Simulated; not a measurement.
```xyz
24
Lattice="3.309 0.000 0.000 -1.654 2.866 0.000 0.000 0.000 75.323" Properties=species:S:1:pos:R:3 subject="Sc(0001) + 4 layers Zr(0001) / 4.0 Å vacuum / Sc(0001): current against voltage" method="plane-wave DFT, PBE, PAW files; density and current solved under bias between two reservoirs (Landauer), atoms on ideal sites; PAW set soft_1 (and 1 further level or step)" program="unnamed code" settings_of_one_run="cutoff 420 eV, 7×7×1 k-mesh, Fermi-Dirac occupations, smearing width 0.1 eV, lead face Sc(0001), overlayer Zr(0001), overlayer layers 4, gap 4 A, plane to plane, PAW set soft 1" cost="1 run, 34 min in all on 4 threads of Arm Neoverse V1, shared host (the runs of this entry)" notes="The program’s warnings: xc potential rough in thin density." conductance_at_0_v="1.4e14 S/m²" current_density_at_minus_1_v="-4.24e13 A/m²" current_density_at_minus_0p5_v="-2.36e13 A/m²" current_density_at_0p5_v="2.29e13 A/m²" current_density_at_1_v="5.50e13 A/m²" voltage_drop_at_1_v="0.889 V"
Sc    0.000    1.910    7.000
Sc    1.654    0.955    9.634
Sc    0.000    1.910   12.268
Sc    1.654    0.955   14.902
Sc    0.000    1.910   17.536
Sc    1.654    0.955   20.170
Sc    0.000    1.910   22.804
Sc    1.654    0.955   25.438
Sc    0.000    1.910   28.072
Sc    1.654    0.955   30.706
Zr    0.000    1.910   33.251
Zr    1.654    0.955   35.706
Zr    0.000    1.910   38.162
Zr    1.654    0.955   40.617
Sc    1.654    0.955   44.617
Sc    0.000    1.910   47.251
Sc    1.654    0.955   49.885
Sc    0.000    1.910   52.519
Sc    1.654    0.955   55.153
Sc    0.000    1.910   57.787
Sc    1.654    0.955   60.421
Sc    0.000    1.910   63.055
Sc    1.654    0.955   65.689
Sc    0.000    1.910   68.323
```

[Logs are printed without paths, hosts, clocks, repeated set-up lines and the standing remarks that a program may print on its own settings, such as how far it seeks lower states.]

[Hosts, paths, dates, database ids (printed as entryN), source tags and the programs' standing remarks are cut or masked in the printed files.]
